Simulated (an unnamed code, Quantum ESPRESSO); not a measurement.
**VOs (Pm-3m): electron–phonon coupling with Quantum ESPRESSO**

Wanted: phonons, linewidths and couplings of VOs (Pm-3m) from a second program. The first relaxation steps of the session are not shown, so no cell shown is the starting entry, unless a step says so.

Calculated with the unnamed code and Quantum ESPRESSO 7.5; DFT PBEsol, scalar-relativistic, plane waves, PAW, in the first sound run; inputs show where later runs differ.

## Step 1: The cell after earlier relaxation steps

The structure is cubic, space group Pm-3m (No. 221). The conventional cell has a = 2.988 Å, b = 2.988 Å, c = 2.988 Å, α = 90.00°, β = 90.00°, γ = 90.00°. V has 8 Os at 2.59 Å nearest. Nearest to Os lie 8 V at 2.59 Å. Farther neighbours are not listed.

## Step 2: Relaxing cell and atoms

Lattice constant and positions set the bands and the force constants, so the cell is relaxed first. Earlier relaxation steps are not shown.

Input file input.yaml:

```yaml
crystal:
  lattice:
    - [2.9875204388, 0.0, 0.0]
    - [0.0, 2.9875204388, 0.0]
    - [0.0, 0.0, 2.9875204388]
  atoms:
    - { symbol: V, position: [0.0, 0.0, 0.0] }
    - { symbol: Os, position: [0.5, 0.5, 0.5] }
kpoints:
  mp_grid: { grid: [10, 10, 10] }
hamiltonian:
  xc: pbesol
scf:
  occupations: { method: gaussian, width: 0.1 }
output:
  forces: true
  stress: true
  eigenvalues: true
relax:
  adjacent_minimum: "off"
  f_tol: 0.005
  max_steps: 80
  cell: { stress_tol: 0.05 }
```

Started as:

```
$ dft run input.yaml --threads 4 --pin off --max-ram 8192MiB --backend cpu --events-out ev --progress --plain --runs-dir out
```

Numbers of over 12 decimals in the logs are rounded to 6 here.

Log:

```text
[the first part of the log is left out]
  E_xc         = -395.594990
  E_vxc        = -449.798893  (∫ρ·V_xc dr)
  E_paw        = -9965.541427  (= ΣΔE_a)
  E_vpaw       = -408.043857  (= ΣTr[D̂ρ^β])
  E_aug_tail   = 0.000172  (compensation charges beyond the density's cutoff)
  E_ewald      = -3709.735640
  E_core_change = 0.397612  (= ΣΔE_core)
  E_smearing   = -0.012127  (= −TS)
  E_closure    = 0.000000  (closes the sum)
  Σ components = -14136.794179   (vs F -14136.794179, Δ=0.00e0)
--- Forces (eV/Å), atoms counted from 1 ---
  atom   1  V      0.00000000    -0.00000000    -0.00000000
  atom   2  Os     0.00000000     0.00000000     0.00000000
  max |Σ_I F_I| component: 9.14e-30 eV/Å
--- Stress (GPa, compression-positive) ---
        0.000201      -0.000000      -0.000000
       -0.000000       0.000201      -0.000000
       -0.000000      -0.000000       0.000201
  P = ⅓ Tr σ = 0.0002 GPa (0.002 kbar)
--- Band table (eV; the first three rows and the last of 56) ---
  k-point 0: bands = ["-64.1330", "-42.0286", "-23.4776", "-23.4776", "-23.4776", "-15.8867", "-15.8867", "-15.8867", "12.8561", "16.1355", "16.1355", "20.3742", "20.3742", "20.3742", "23.3587", "23.3587", "25.2195", "25.2195", "25.2195"]
  k-point 1: bands = ["-64.1321", "-42.0273", "-23.4964", "-23.4747", "-23.4747", "-15.9074", "-15.8880", "-15.8880", "13.0878", "16.2473", "16.3148", "20.3393", "20.3393", "20.4656", "23.1370", "23.4387", "24.7551", "24.7551", "25.0790"]
  k-point 2: bands = ["-64.1299", "-42.0239", "-23.5452", "-23.4671", "-23.4671", "-15.9615", "-15.8915", "-15.8915", "13.7382", "16.5727", "16.8071", "20.2595", "20.2595", "20.7328", "22.5311", "23.6546", "23.8041", "23.8041", "24.6846"]
  k-point 55: bands = ["-64.1068", "-41.9785", "-23.6384", "-23.6384", "-23.6384", "-16.0632", "-16.0632", "-16.0632", "17.7871", "17.7871", "17.7871", "20.0553", "20.0553", "20.0553", "23.5718", "23.5718", "24.1239", "24.1239", "29.9524"]
--- Relaxed structure (3 steps of the walk, 3 accepted, 1 SCFs on fresh bases) ---
  F+E_penalty+E_count = -14136.79417912 eV   max|allowed force component| = 4.898e-30 eV/Å   (the final SCF, on the basis selected at the relaxed cell)
  cell:  # Å, volume = 26.6710 Å³
    - [2.987764, 0, 0]
    - [0, 2.987764, 0]
    - [0, 0, 2.987764]
  atoms:
    - { symbol: V, position: [0, 0, 0] }
    - { symbol: Os, position: [0.5, 0.5, 0.5] }
```

It took 1.8 s on 4 threads of Arm Neoverse V2, shared host; peak memory 0.34 GiB; 5.6 s of CPU time.

Little changed from the start: no atom moved by 0.005 Å and no cell edge by 0.1 %.

Numbers from this step:

```
pressure          : 2.01e-4 GPa
volume per atom   : 13.34 Å³
metallic on mesh  : yes
gap on the k-mesh : 0 eV
```

The largest force is now zero by symmetry and the largest stress component 2.0e-4 GPa.

## Step 3: Ground state with pw.x

ph.x needs a tightly converged ground state on the same k mesh; the cell is that of the step before.

This step: DFT PBEsol, scalar-relativistic, plane waves, GBRV ultrasoft pseudopotentials (Quantum ESPRESSO 7.5).

Input file pw.in:

```
&control
   calculation = 'scf'
   prefix = 'x'
   outdir = './tmp'
   pseudo_dir = './pseudo'
   tprnfor = .true.
   tstress = .true.
/
&system
   ibrav = 1
   celldm(1) = 5.64605641
   nat = 2
   ntyp = 2
   ecutwfc = 45.0
   ecutrho = 360.0
   occupations = 'smearing'
   smearing = 'fd'
   degauss = 0.00734986
   nbnd = 24
/
&electrons
   conv_thr = 1.0d-11
   mixing_beta = 0.5
/
ATOMIC_SPECIES
 V      50.9415  V.upf
 Os    190.2300  Os.upf
ATOMIC_POSITIONS crystal
 V      0.000000000   0.000000000   0.000000000
 Os     0.500000000   0.500000000   0.500000000
K_POINTS automatic
 8 8 8 0 0 0
```

Started as:

```
$ OMP_NUM_THREADS=1 mpirun -n 4 pw.x -nk 4 -in pw.in > pw.x.log
```

Log:

```text
Program PWSCF v.7.5

     This program is part of the open-source Quantum ESPRESSO suite
     for quantum simulation of materials; please cite
         "P. Giannozzi et al., J. Phys.:Condens. Matter 21 395502 (2009);
         "P. Giannozzi et al., J. Phys.:Condens. Matter 29 465901 (2017);
         "P. Giannozzi et al., J. Chem. Phys. 152 154105 (2020);
     in publications or presentations arising from this work. More details at

     G-vector sticks info
     --------------------
     sticks:   dense  smooth     PW     G-vecs:    dense   smooth      PW
     Sum         917     457    145                20719     7249    1357

     Using Slab Decomposition

     bravais-lattice index     =            1
     lattice parameter (alat)  =       5.6461  a.u.
     unit-cell volume          =     179.9847 (a.u.)^3
     number of atoms/cell      =            2
     number of atomic types    =            2
     number of electrons       =        29.00
     number of Kohn-Sham states=           24
     kinetic-energy cutoff     =      45.0000  Ry
     charge density cutoff     =     360.0000  Ry
     scf convergence threshold =      1.0E-11
     mixing beta               =       0.5000
     number of iterations used =            8  plain     mixing
     Exchange-correlation= SLA  PW   PSX  PSC
                           (   1   4  10   8   0   0   0)

     celldm(1)=   5.646056  celldm(2)=   0.000000  celldm(3)=   0.000000
     celldm(4)=   0.000000  celldm(5)=   0.000000  celldm(6)=   0.000000

     crystal axes: (cart. coord. in units of alat)
               a(1) = (   1.000000   0.000000   0.000000 )
               a(2) = (   0.000000   1.000000   0.000000 )
               a(3) = (   0.000000   0.000000   1.000000 )

     reciprocal axes: (cart. coord. in units 2 pi/alat)
               b(1) = (  1.000000  0.000000  0.000000 )
               b(2) = (  0.000000  1.000000  0.000000 )
               b(3) = (  0.000000  0.000000  1.000000 )

     PseudoPot. # 1 for V  read from file:
     ./pseudo/V.upf
     Pseudo is Ultrasoft + core correction, Zval = 13.0
     Using radial grid of  853 points,  6 beta functions with:
                l(1) =   0
                l(2) =   0
                l(3) =   1
                l(4) =   1
                l(5) =   2
                l(6) =   2
     Q(r) pseudized with  8 coefficients,  rinner =    1.100   1.100   1.100
                                                       1.100   1.100

     PseudoPot. # 2 for Os read from file:
     ./pseudo/Os.upf
     Pseudo is Ultrasoft + core correction, Zval = 16.0
     Using radial grid of  983 points,  8 beta functions with:
                l(1) =   0
                l(2) =   0
                l(3) =   1
                l(4) =   1
                l(5) =   2
                l(6) =   2
                l(7) =   3
                l(8) =   3
     Q(r) pseudized with  8 coefficients,  rinner =    1.150   1.150   1.150
                                                       1.150   1.150   1.150
                                                       1.150

     atomic species   valence    mass     pseudopotential
     V                13.00    50.94150     V ( 1.00)
     Os               16.00   190.23000     Os( 1.00)

     48 Sym. Ops., with inversion, found

   Cartesian axes

     site n.     atom                  positions (alat units)
         1        V      tau(   1) = (   0.0000000   0.0000000   0.0000000  )
         2        Os     tau(   2) = (   0.5000000   0.5000000   0.5000000  )

     number of k points=    35  Fermi-Dirac smearing, width (Ry)=  0.0073
                       cart. coord. in units 2pi/alat
        k(    1) = (   0.0000000   0.0000000   0.0000000), wk =   0.0039062
        k(    2) = (   0.0000000   0.0000000   0.1250000), wk =   0.0234375
        k(    3) = (   0.0000000   0.0000000   0.2500000), wk =   0.0234375
        k(    4) = (   0.0000000   0.0000000   0.3750000), wk =   0.0234375
        k(    5) = (   0.0000000   0.0000000  -0.5000000), wk =   0.0117188
        k(    6) = (   0.0000000   0.1250000   0.1250000), wk =   0.0468750
        k(    7) = (   0.0000000   0.1250000   0.2500000), wk =   0.0937500
        k(    8) = (   0.0000000   0.1250000   0.3750000), wk =   0.0937500
        k(    9) = (   0.0000000   0.1250000  -0.5000000), wk =   0.0468750
        k(   10) = (   0.0000000   0.2500000   0.2500000), wk =   0.0468750
        k(   11) = (   0.0000000   0.2500000   0.3750000), wk =   0.0937500
        k(   12) = (   0.0000000   0.2500000  -0.5000000), wk =   0.0468750
        k(   13) = (   0.0000000   0.3750000   0.3750000), wk =   0.0468750
        k(   14) = (   0.0000000   0.3750000  -0.5000000), wk =   0.0468750
        k(   15) = (   0.0000000  -0.5000000  -0.5000000), wk =   0.0117188
        k(   16) = (   0.1250000   0.1250000   0.1250000), wk =   0.0312500
[...]
k(   28) = (   0.2500000   0.2500000  -0.5000000), wk =   0.0468750
        k(   29) = (   0.2500000   0.3750000   0.3750000), wk =   0.0937500
        k(   30) = (   0.2500000   0.3750000  -0.5000000), wk =   0.0937500
        k(   31) = (   0.2500000  -0.5000000  -0.5000000), wk =   0.0234375
        k(   32) = (   0.3750000   0.3750000   0.3750000), wk =   0.0312500
        k(   33) = (   0.3750000   0.3750000  -0.5000000), wk =   0.0468750
        k(   34) = (   0.3750000  -0.5000000  -0.5000000), wk =   0.0234375
        k(   35) = (  -0.5000000  -0.5000000  -0.5000000), wk =   0.0039062

     Dense  grid:    20719 G-vectors     FFT dimensions: (  36,  36,  36)

     Smooth grid:     7249 G-vectors     FFT dimensions: (  25,  25,  25)

     Check: negative core charge=   -0.000001

     Initial potential from superposition of free atoms

     starting charge      28.4988, renormalised to      29.0000

     negative rho (up, down):  1.293E-01 0.000E+00
     Starting wfcs are   23 randomized atomic wfcs +    1 random wfcs

     Self-consistent Calculation

     iteration #  1     ecut=    45.00 Ry     beta= 0.50
     Davidson diagonalization with overlap
     ethr =  1.00E-02,  avg # of iterations =  3.6

     negative rho (up, down):  1.296E-01 0.000E+00

     total energy              =    -343.41610068 Ry
     estimated scf accuracy    <       0.49609742 Ry

     iteration #  2     ecut=    45.00 Ry     beta= 0.50
     Davidson diagonalization with overlap
     ethr =  1.71E-03,  avg # of iterations =  2.1

     negative rho (up, down):  1.332E-01 0.000E+00

     total energy              =    -343.10568308 Ry
[...]
iteration #  7     ecut=    45.00 Ry     beta= 0.50
     Davidson diagonalization with overlap
     ethr =  5.59E-07,  avg # of iterations =  2.5

     negative rho (up, down):  1.308E-01 0.000E+00

     total energy              =    -343.58896310 Ry
     estimated scf accuracy    <       0.00000809 Ry

     iteration #  8     ecut=    45.00 Ry     beta= 0.50
     Davidson diagonalization with overlap
     ethr =  2.79E-08,  avg # of iterations =  1.2

     negative rho (up, down):  1.308E-01 0.000E+00

     total energy              =    -343.58896376 Ry
     estimated scf accuracy    <       0.00000025 Ry

     iteration #  9     ecut=    45.00 Ry     beta= 0.50
     Davidson diagonalization with overlap
     ethr =  8.63E-10,  avg # of iterations =  3.3

     negative rho (up, down):  1.308E-01 0.000E+00

     total energy              =    -343.58896384 Ry
     estimated scf accuracy    <       0.00000003 Ry

     iteration # 10     ecut=    45.00 Ry     beta= 0.50
     Davidson diagonalization with overlap
     ethr =  1.19E-10,  avg # of iterations =  1.2

     negative rho (up, down):  1.308E-01 0.000E+00

     total energy              =    -343.58896383 Ry
     estimated scf accuracy    <       0.00000001 Ry

     iteration # 11     ecut=    45.00 Ry     beta= 0.50
     Davidson diagonalization with overlap
     ethr =  3.69E-11,  avg # of iterations =  1.1

     negative rho (up, down):  1.308E-01 0.000E+00

     total energy              =    -343.58896384 Ry
     estimated scf accuracy    <          3.0E-10 Ry

     iteration # 12     ecut=    45.00 Ry     beta= 0.50
     Davidson diagonalization with overlap
     ethr =  1.03E-12,  avg # of iterations =  2.2

     negative rho (up, down):  1.308E-01 0.000E+00

     End of self-consistent calculation

          k = 0.0000 0.0000 0.0000 (   925 PWs)   bands (ev):

   -64.0139 -41.7892 -23.2951 -23.2951 -23.2951 -15.6549 -15.6549 -15.6549
    13.0854  16.3776  16.3776  20.6182  20.6182  20.6182  23.6035  23.6035
    25.4639  25.4639  25.4639  31.5175  31.5175  31.5175  40.1599  41.5352

          k = 0.0000 0.0000 0.1250 (   916 PWs)   bands (ev):

   -64.0126 -41.7872 -23.3236 -23.2906 -23.2906 -15.6866 -15.6569 -15.6569
    13.4440  16.5511  16.6540  20.5647  20.5647  20.7598  23.2611  23.7264
    24.7800  24.7800  25.2460  30.3260  32.5994  32.5994  39.3408  41.2138

          k = 0.0000 0.0000 0.2500 (   908 PWs)   bands (ev):

   -64.0095 -41.7825 -23.3921 -23.2798 -23.2798 -15.7624 -15.6618 -15.6618
    14.4093  17.0457  17.3687  20.4608  20.4608  21.1674  22.3735  23.5642
    23.5642  24.0361  24.6577  28.0266  34.9559  34.9559  38.4934  40.2393

          k = 0.0000 0.0000 0.3750 (   900 PWs)   bands (ev):

   -64.0063 -41.7778 -23.4598 -23.2689 -23.2689 -15.8373 -15.6667 -15.6667
    15.6031  17.7424  18.1441  20.4069  20.4069  21.3032  21.7699  22.6027
    22.6027  23.8790  24.3716  25.9927  37.5961  37.5961  38.0258  39.1444

          k = 0.0000 0.0000-0.5000 (   916 PWs)   bands (ev):

   -64.0051 -41.7758 -23.4876 -23.2644 -23.2644 -15.8681 -15.6687 -15.6687
    16.2256  18.1808  18.4606  20.4085  20.4085  20.7152  22.2179  22.2320
    22.2320  23.3593  24.5539  25.1103  37.8819  38.5275  39.1951  39.1951

          k = 0.0000 0.1250 0.1250 (   925 PWs)   bands (ev):

   -64.0113 -41.7851 -23.3254 -23.3149 -23.2864 -15.6975 -15.6756 -15.6582
[...]
k = 0.0000 0.1250 0.2500 (   921 PWs)   bands (ev):

[...]
k = 0.0000 0.1250 0.3750 (   905 PWs)   bands (ev):

[...]
k = 0.0000 0.1250-0.5000 (   914 PWs)   bands (ev):

[...]
k = 0.0000 0.2500 0.2500 (   909 PWs)   bands (ev):

[...]
k = 0.0000 0.2500 0.3750 (   911 PWs)   bands (ev):

[...]
k = 0.0000 0.2500-0.5000 (   928 PWs)   bands (ev):

[...]
k = 0.0000 0.3750 0.3750 (   920 PWs)   bands (ev):

[...]
k = 0.0000 0.3750-0.5000 (   912 PWs)   bands (ev):

[...]
k = 0.0000-0.5000-0.5000 (   888 PWs)   bands (ev):

[...]
k = 0.1250 0.1250 0.1250 (   916 PWs)   bands (ev):

[...]
k = 0.1250 0.1250 0.2500 (   914 PWs)   bands (ev):

[...]
k = 0.1250 0.1250 0.3750 (   908 PWs)   bands (ev):

[...]
k = 0.1250 0.1250-0.5000 (   918 PWs)   bands (ev):

[...]
k = 0.1250 0.2500 0.2500 (   911 PWs)   bands (ev):

[...]
k = 0.1250 0.2500 0.3750 (   913 PWs)   bands (ev):

[...]
k = 0.1250 0.2500-0.5000 (   922 PWs)   bands (ev):

[...]
k = 0.1250 0.3750 0.3750 (   921 PWs)   bands (ev):

[...]
k = 0.1250 0.3750-0.5000 (   916 PWs)   bands (ev):

[...]
k = 0.1250-0.5000-0.5000 (   928 PWs)   bands (ev):

[...]
k = 0.2500 0.2500 0.2500 (   925 PWs)   bands (ev):

[...]
k = 0.2500 0.2500 0.3750 (   927 PWs)   bands (ev):

[...]
k = 0.2500 0.2500-0.5000 (   920 PWs)   bands (ev):

[...]
k = 0.2500 0.3750 0.3750 (   926 PWs)   bands (ev):

[...]
k = 0.2500 0.3750-0.5000 (   928 PWs)   bands (ev):

[...]
k = 0.2500-0.5000-0.5000 (   920 PWs)   bands (ev):

[...]
k = 0.3750 0.3750 0.3750 (   931 PWs)   bands (ev):

[...]
k = 0.3750 0.3750-0.5000 (   930 PWs)   bands (ev):

[...]
17.6627  18.1172  18.1873  19.5708  19.8174  20.6328  23.6885  23.7864
    24.1913  24.3292  29.2922  30.1146  32.2776  32.9930  33.3694  35.1641

          k = 0.3750-0.5000-0.5000 (   932 PWs)   bands (ev):

   -63.9893 -41.7418 -23.4617 -23.4617 -23.4245 -15.8248 -15.8248 -15.8044
    17.7358  18.1094  18.1094  19.4711  20.5511  20.5511  23.7441  23.7887
    24.2768  24.3585  29.9765  30.8360  30.8360  32.8802  33.6769  35.5375

          k =-0.5000-0.5000-0.5000 (   912 PWs)   bands (ev):

   -63.9880 -41.7392 -23.4548 -23.4548 -23.4548 -15.8310 -15.8310 -15.8310
    18.0271  18.0271  18.0271  20.2966  20.2966  20.2966  23.8083  23.8083
    24.3693  24.3693  30.1682  31.9284  31.9284  31.9284  32.5411  34.9995

     the Fermi energy is    22.7765 ev

!    total energy              =    -343.58896384 Ry
     estimated scf accuracy    <          1.1E-12 Ry
     smearing contrib. (-TS)   =      -0.00594928 Ry
     internal energy E=F+TS    =    -343.58301455 Ry

     The total energy is F=E-TS. E is the sum of the following terms:
     one-electron contribution =     -64.24490397 Ry
     hartree contribution      =      50.08036561 Ry
     xc contribution           =     -56.75793571 Ry
     ewald contribution        =    -272.66054048 Ry

     convergence has been achieved in  12 iterations

     negative rho (up, down):  1.308E-01 0.000E+00

     Forces acting on atoms (cartesian axes, Ry/au):

     atom    1 type  1   force =     0.00000000    0.00000000    0.00000000
     atom    2 type  2   force =     0.00000000    0.00000000    0.00000000

     Total force =     0.000000     Total SCF correction =     0.000000

     Computing stress (Cartesian axis) and pressure

     negative rho (up, down):  1.308E-01 0.000E+00
          total   stress  (Ry/bohr**3)                   (kbar)     P=       -2.41
  -0.00001639   0.00000000   0.00000000           -2.41        0.00        0.00
   0.00000000  -0.00001639   0.00000000            0.00       -2.41        0.00
   0.00000000   0.00000000  -0.00001639            0.00        0.00       -2.41

     Writing all to output data dir ./tmp/x.save/ :
     XML data file, charge density, pseudopotentials, collected wavefunctions

   JOB DONE.
```

This step gave:

```
pressure : -0.2410 GPa
```

With these potentials, mesh and smearing the cell is at -0.24 GPa.

(Continued in part 2 of 7.)

[Logs are printed without paths, hosts, clocks, repeated set-up lines and the standing remarks that a program may print on its own settings, such as how far it seeks lower states.]

[Hosts, paths, dates, database ids (printed as entryN), source tags and the programs' standing remarks are cut or masked in the printed files.]
